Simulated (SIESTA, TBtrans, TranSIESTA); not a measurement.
# Si chain with one bond drawn out by 0.3 Å: electron transport, first of a series, part 2 of 2

Aim: the trend of the conductance over a series that starts from Si chain with one bond drawn out by 0.3 Å. The current runs along the third cell vector; the first and last atoms are layers of the leads.

SIESTA 5.4.2, TranSIESTA 5.4.2 and TBtrans 5.4.2; PBE, numerical atomic orbitals (SZP), PseudoDojo norm-conserving files converted to PSML; Green functions with half-infinite leads (the session's first sound run).

So far, transmission at the Fermi level: step 4 (transmission at zero bias, case stretch 0.3 Å) 2.64; step 6 (another cell, case stretch 0.7 Å) 1.51; step 8 (another cell, case stretch 1.2 Å) 0.503; step 10 (another cell, case stretch 1.8 Å) 0.107.

### Step 11. The junction at zero bias, case stretch 2.5 Å

This step: PBE, numerical atomic orbitals (SZP), PseudoDojo norm-conserving files converted to PSML; open system by non-equilibrium Green functions (TranSIESTA 5.4.2).

Changed here: stretch 2.5 Å.

DEV.fdf

```
SystemLabel DEV
NumberOfAtoms 12
NumberOfSpecies 1
%block ChemicalSpeciesLabel
  1 14 Si
%endblock ChemicalSpeciesLabel
LatticeConstant 1.0 Ang
%block LatticeVectors
  9.000000 0.000000 0.000000
  0.000000 9.000000 0.000000
  0.000000 0.000000 28.900000
%endblock LatticeVectors
AtomicCoordinatesFormat Ang
%block AtomicCoordinatesAndAtomicSpecies
  4.500000 4.500000 1.100000 1
  4.500000 4.500000 3.300000 1
  4.500000 4.500000 5.500000 1
  4.500000 4.500000 7.700000 1
  4.500000 4.500000 9.900000 1
  4.500000 4.500000 12.100000 1
  4.500000 4.500000 16.800000 1
  4.500000 4.500000 19.000000 1
  4.500000 4.500000 21.200000 1
  4.500000 4.500000 23.400000 1
  4.500000 4.500000 25.600000 1
  4.500000 4.500000 27.800000 1
%endblock AtomicCoordinatesAndAtomicSpecies
XC.Functional GGA
XC.Authors PBE
PAO.BasisSize SZP
PAO.EnergyShift 0.01 Ry
PAO.SplitNorm 0.15
Mesh.Cutoff 250 Ry
ElectronicTemperature 300 K
Spin non-polarized
MaxSCFIterations 200
SCF.MustConverge true
SCF.DM.Tolerance 0.002
SCF.H.Tolerance 0.03 eV
TS.SCF.DM.Tolerance 0.0001
TS.SCF.H.Tolerance 2.205e-04 Ry
SCF.Mixer.Method Pulay
SCF.Mixer.Weight 0.1
SCF.Mixer.History 10
WriteMullikenPop 1
%block kgrid.MonkhorstPack
  1 0 0 0.0
  0 1 0 0.0
  0 0 6 0.0
%endblock kgrid.MonkhorstPack
%block TS.Elecs
  Left
  Right
%endblock TS.Elecs
%block TS.Elec.Left
  HS ELEC.TSHS
  DM-init bulk
  chemical-potential Left
  semi-inf-direction -A3
  electrode-position 1
  bulk true
  Eta 0.0001 eV
  Out-of-core true
  tbt.Out-of-core false
%endblock TS.Elec.Left
%block TS.Elec.Right
  HS ELEC.TSHS
  DM-init bulk
  chemical-potential Right
  semi-inf-direction +A3
  electrode-position end -1
  bulk true
  Eta 0.0001 eV
  Out-of-core true
  tbt.Out-of-core false
%endblock TS.Elec.Right
%block TS.ChemPots
  Left
  Right
%endblock TS.ChemPots
%block TS.ChemPot.Left
  mu V/2
  contour.eq
    begin
      C-Left
      T-Left
    end
%endblock TS.ChemPot.Left
%block TS.Contour.C-Left
  part circle
  from -30.0 eV + V/2 to -10 kT + V/2
  points 25
  method g-legendre
%endblock TS.Contour.C-Left
%block TS.Contour.T-Left
  part tail
  from prev to inf
  points 10
  method g-fermi
%endblock TS.Contour.T-Left
%block TS.ChemPot.Right
  mu -V/2
  contour.eq
    begin
      C-Right
      T-Right
    end
%endblock TS.ChemPot.Right
%block TS.Contour.C-Right
  part circle
  from -30.0 eV - V/2 to -10 kT - V/2
  points 25
  method g-legendre
%endblock TS.Contour.C-Right
%block TS.Contour.T-Right
  part tail
  from prev to inf
  points 10
  method g-fermi
%endblock TS.Contour.T-Right
TS.Elecs.Neglect.Principal true
TS.Contours.Eq.Pole 2.5 eV
%block TS.Contours.nEq
  neq
%endblock TS.Contours.nEq
%block TS.Contour.nEq.neq
  part line
  from -|V|/2 - 5 kT to |V|/2 + 5 kT
  delta 0.02 eV
  method mid-rule
%endblock TS.Contour.nEq.neq
SaveElectrostaticPotential true
DM.UseSaveDM true
SolutionMethod transiesta
TS.Voltage 0 eV
TS.SCF.dQ.Converge false
TS.Contours.nEq.Eta 0.005 eV
```

Command:

```console
OMP_NUM_THREADS=1 mpirun -n 2 siesta DEV.fdf > s4.scf0.out
```

Elapsed: 25 s, on 2 MPI ranks of Arm Neoverse V2, shared host; peak memory 0.66 GiB.

The open region is not held to a fixed charge; it ends 0.042 electron under neutrality, which can shift levels.

### Step 12. Transmission at zero bias, case stretch 2.5 Å

This step: PBE, numerical atomic orbitals (SZP), PseudoDojo norm-conserving files converted to PSML; open system by non-equilibrium Green functions (TBtrans 5.4.2).

TBT.fdf

```
TS.Voltage 0 eV
%block TBT.k
  1 0 0 0.0
  0 1 0 0.0
  0 0 1 0.0
%endblock TBT.k
%block TBT.Contour.line
  from -2.0125 eV to 2.0125 eV
  delta 0.025 eV
  method mid-rule
%endblock TBT.Contour.line
TBT.T.Bulk true
TBT.DOS.Gf true
TBT.T.Eig 3
TBT.Elecs.Eta 0.0001 eV
TBT.DOS.A true
TBT.Current.Orb true
%include DEV.fdf
```

Command:

```console
OMP_NUM_THREADS=1 mpirun -n 2 tbtrans TBT.fdf > s4.tbt0.out
```

It took 1.1 s on 2 MPI ranks; peak memory 0.19 GiB.

One spin; set to 0 where a lead has no channel. The transmission by energy, zero at the Fermi level:

| energy (eV) | transmission |
| --- | --- |
| -2.000 | 0 |
| -1.900 | 0 |
| -1.800 | 0 |
| -1.700 | 0 |
| -1.600 | 0 |
| -1.500 | 0 |
| -1.400 | 0 |
| -1.300 | 7.3e-7 |
| -1.200 | 5.5e-5 |
| -1.100 | 1.5e-4 |
| -1.000 | 0.00124 |
| -0.900 | 0.00269 |
| -0.800 | 0.00409 |
| -0.700 | 0.00549 |
| -0.600 | 0.00689 |
| -0.500 | 0.00828 |
| -0.400 | 0.00965 |
| -0.300 | 0.0110 |
| -0.200 | 0.0122 |
| -0.100 | 0.0134 |
| 0.000 | 0.0146 |
| 0.100 | 0.0157 |
| 0.200 | 0.0168 |
| 0.300 | 0.0178 |
| 0.400 | 0.0189 |
| 0.500 | 0.0200 |
| 0.600 | 0.0211 |
| 0.700 | 0.0222 |
| 0.800 | 0.0233 |
| 0.900 | 0.0246 |
| 1.000 | 0.0258 |
| 1.100 | 0.0271 |
| 1.200 | 0.0285 |
| 1.300 | 0.0300 |
| 1.400 | 0.0315 |
| 1.500 | 0.0332 |
| 1.600 | 0.0349 |
| 1.700 | 0.0367 |
| 1.800 | 0.0386 |
| 1.900 | 0.0405 |
| 2.000 | 0.0426 |

The conductance is 0.0146 G0, 0.0055 times that of the case stretch 0.3 Å. The largest eigenchannels at the Fermi level pass 0.010, 0.0021 and 0.0021. The thermopower is negative, since T(E) rises through the Fermi level. By hand: Mott's formula S = −(π²k²T/3e) d ln T/dE has the factor 7.33 µV/K × eV at 300 K; T(−0.05 eV) = 0.01403 and T(+0.05 eV) = 0.01516 give a slope of 0.772 per eV and S ≈ -5.66 µV/K, against -5.66 from the full integral.

### Step 13. Self-consistent junction, 0 V, case stretch 3.2 Å

This step: PBE, numerical atomic orbitals (SZP), PseudoDojo norm-conserving files converted to PSML; open system by non-equilibrium Green functions (TranSIESTA 5.4.2).

Changed here: stretch 3.2 Å.

DEV.fdf: that of step 11 with these lines changed.

```diff
@@ -10,3 +10,3 @@
   0.000000 9.000000 0.000000
-  0.000000 0.000000 28.900000
+  0.000000 0.000000 29.600000
 %endblock LatticeVectors
@@ -20,8 +20,8 @@
   4.500000 4.500000 12.100000 1
-  4.500000 4.500000 16.800000 1
-  4.500000 4.500000 19.000000 1
-  4.500000 4.500000 21.200000 1
-  4.500000 4.500000 23.400000 1
-  4.500000 4.500000 25.600000 1
-  4.500000 4.500000 27.800000 1
+  4.500000 4.500000 17.500000 1
+  4.500000 4.500000 19.700000 1
+  4.500000 4.500000 21.900000 1
+  4.500000 4.500000 24.100000 1
+  4.500000 4.500000 26.300000 1
+  4.500000 4.500000 28.500000 1
 %endblock AtomicCoordinatesAndAtomicSpecies
```

Command:

```console
OMP_NUM_THREADS=1 mpirun -n 2 siesta DEV.fdf > s5.scf0.out
```

It took 25 s on 2 MPI ranks; peak memory 0.65 GiB.

The open region is not held to a fixed charge; it ends 0.045 electron under neutrality, which can shift levels.

### Step 14. Transmission at zero bias, case stretch 3.2 Å

This step: PBE, numerical atomic orbitals (SZP), PseudoDojo norm-conserving files converted to PSML; open system by non-equilibrium Green functions (TBtrans 5.4.2).

TBT.fdf is that of step 12.

Command:

```console
OMP_NUM_THREADS=1 mpirun -n 2 tbtrans TBT.fdf > s5.tbt0.out
```

Elapsed: 1.1 s, on 2 MPI ranks; peak memory 0.2 GiB.

One spin; set to 0 where a lead has no channel. Table of transmission by energy, zero at the Fermi level:

energy (eV), transmission and a bar:
```
   -2.000    0.00000 
   -1.800    0.00000 
   -1.600    0.00000 
   -1.400    0.00000 
   -1.200    0.00000 
   -1.000    0.00010 #
   -0.800    0.00035 ##
   -0.600    0.00061 ###
   -0.400    0.00086 #####
   -0.200    0.00112 ######
    0.000    0.00138 ########
    0.200    0.00164 #########
    0.400    0.00191 ##########
    0.600    0.00220 ############
    0.800    0.00252 ##############
    1.000    0.00288 ################
    1.200    0.00328 ##################
    1.400    0.00373 #####################
    1.600    0.00424 #######################
    1.800    0.00482 ##########################
    2.000    0.00546 ##############################
```

The conductance is 0.00138 G0, 5.2e-4 times that of the case stretch 0.3 Å. The largest eigenchannels at the Fermi level pass 0.0011, 1.3e-4 and 1.3e-4. The thermopower is negative, since T(E) rises through the Fermi level. By hand: Mott's formula S = −(π²k²T/3e) d ln T/dE has the factor 7.33 µV/K × eV at 300 K; T(−0.05 eV) = 0.001312 and T(+0.05 eV) = 0.001441 give a slope of 0.937 per eV and S ≈ -6.86 µV/K, against -6.86 from the full integral.

### Step 15. The series together

The series side by side:

| case | conductance (G₀) | thermopower (μV/K) |
| --- | --- | --- |
| stretch 0.3 Å | 2.636 | -0.3179 |
| stretch 0.7 Å | 1.513 | -1.382 |
| stretch 1.2 Å | 0.5028 | -2.744 |
| stretch 1.8 Å | 0.1074 | -4.228 |
| stretch 2.5 Å | 0.01459 | -5.662 |
| stretch 3.2 Å | 0.001377 | -6.865 |

The runs together. Table of transmission by energy, zero at the Fermi level:

| energy (eV) | stretch 0.3 Å | stretch 0.7 Å | stretch 1.2 Å | stretch 1.8 Å | stretch 2.5 Å | stretch 3.2 Å |
| --- | --- | --- | --- | --- | --- | --- |
| -2.000 | 0 | 0 | 0 | 0 | 0 | 0 |
| -1.800 | 0 | 0 | 0 | 0 | 0 | 0 |
| -1.600 | 0 | 0 | 0 | 0 | 0 | 0 |
| -1.400 | 0 | 0 | 0 | 0 | 0 | 0 |
| -1.200 | 0.42 | 0.0473 | 0.00659 | 7.8e-4 | 5.5e-5 | 2.5e-6 |
| -1.000 | 1.48 | 0.312 | 0.0622 | 0.0107 | 0.00124 | 1.0e-4 |
| -0.800 | 2.14 | 0.722 | 0.174 | 0.0330 | 0.00409 | 3.5e-4 |
| -0.600 | 2.41 | 1.05 | 0.284 | 0.0549 | 0.00689 | 6.1e-4 |
| -0.400 | 2.54 | 1.29 | 0.382 | 0.0757 | 0.00965 | 8.6e-4 |
| -0.200 | 2.60 | 1.43 | 0.455 | 0.0935 | 0.0122 | 0.00112 |
| 0.000 | 2.64 | 1.51 | 0.503 | 0.107 | 0.0146 | 0.00138 |
| 0.200 | 2.65 | 1.55 | 0.533 | 0.119 | 0.0168 | 0.00164 |
| 0.400 | 2.66 | 1.57 | 0.552 | 0.128 | 0.0189 | 0.00191 |
| 0.600 | 2.66 | 1.58 | 0.566 | 0.137 | 0.0211 | 0.00220 |
| 0.800 | 2.66 | 1.58 | 0.580 | 0.146 | 0.0233 | 0.00252 |
| 1.000 | 2.66 | 1.59 | 0.595 | 0.155 | 0.0258 | 0.00288 |
| 1.200 | 2.66 | 1.59 | 0.612 | 0.165 | 0.0285 | 0.00328 |
| 1.400 | 2.66 | 1.61 | 0.631 | 0.176 | 0.0315 | 0.00373 |
| 1.600 | 2.66 | 1.62 | 0.653 | 0.188 | 0.0349 | 0.00424 |
| 1.800 | 2.67 | 1.64 | 0.678 | 0.201 | 0.0386 | 0.00482 |
| 2.000 | 2.67 | 1.67 | 0.706 | 0.216 | 0.0426 | 0.00546 |

### Step 16. The series

This step: conductance over a series of junctions (SIESTA post-processed).

The members are gathered to read the trend.

Conductance against stretch:

| stretch (Å) | conductance (G0 = 2e²/h, a cell) |
| --- | --- |
| 0.30 | 2.64 |
| 0.70 | 1.51 |
| 1.20 | 0.503 |
| 1.80 | 0.107 |
| 2.50 | 0.0146 |
| 3.20 | 0.00138 |

The thermopower by stretch:

| stretch (Å) | thermopower (μV/K) |
| --- | --- |
| 0.30 | -0.318 |
| 0.70 | -1.38 |
| 1.20 | -2.74 |
| 1.80 | -4.23 |
| 2.50 | -5.66 |
| 3.20 | -6.86 |

### Step 17. What came out

| Item | Value |
| --- | --- |
| conductance, stretch 0.3 Å | 2.64 G₀ |
| conductance, stretch 3.2 Å | 0.00138 G₀ |

**Reading.** The conductance goes from 2.64 to 0.00138 G0 as the stretch goes from 0.3 to 3.2 Å, falling at every step. In the case stretch 0.3 Å the junction passes 88 % of what the lead's channels allow, close to ballistic. The geometry stands as built, unrelaxed; at zero bias the first case bears forces up to 1.6 eV/Å on atoms away from the electrode layers. The gap nears the reach of the confined orbitals, which cut the vacuum tails short, so tunnelling comes out too weak there. The leads are evenly spaced chains of single atoms, an idealisation: real ones can dimerise or buckle, and some carry moments. Of the session's 22 records, 8 are not shown: repeated electrode runs and relaxations, cycles of the same form as earlier ones, some side tests of settings, or summaries that rest on unsound runs.

[Logs are printed without paths, hosts, clocks, repeated set-up lines and the standing remarks that a program may print on its own settings, such as how far it seeks lower states.]

[Hosts, paths, dates, database ids (printed as entryN), source tags and the programs' standing remarks are cut or masked in the printed files.]
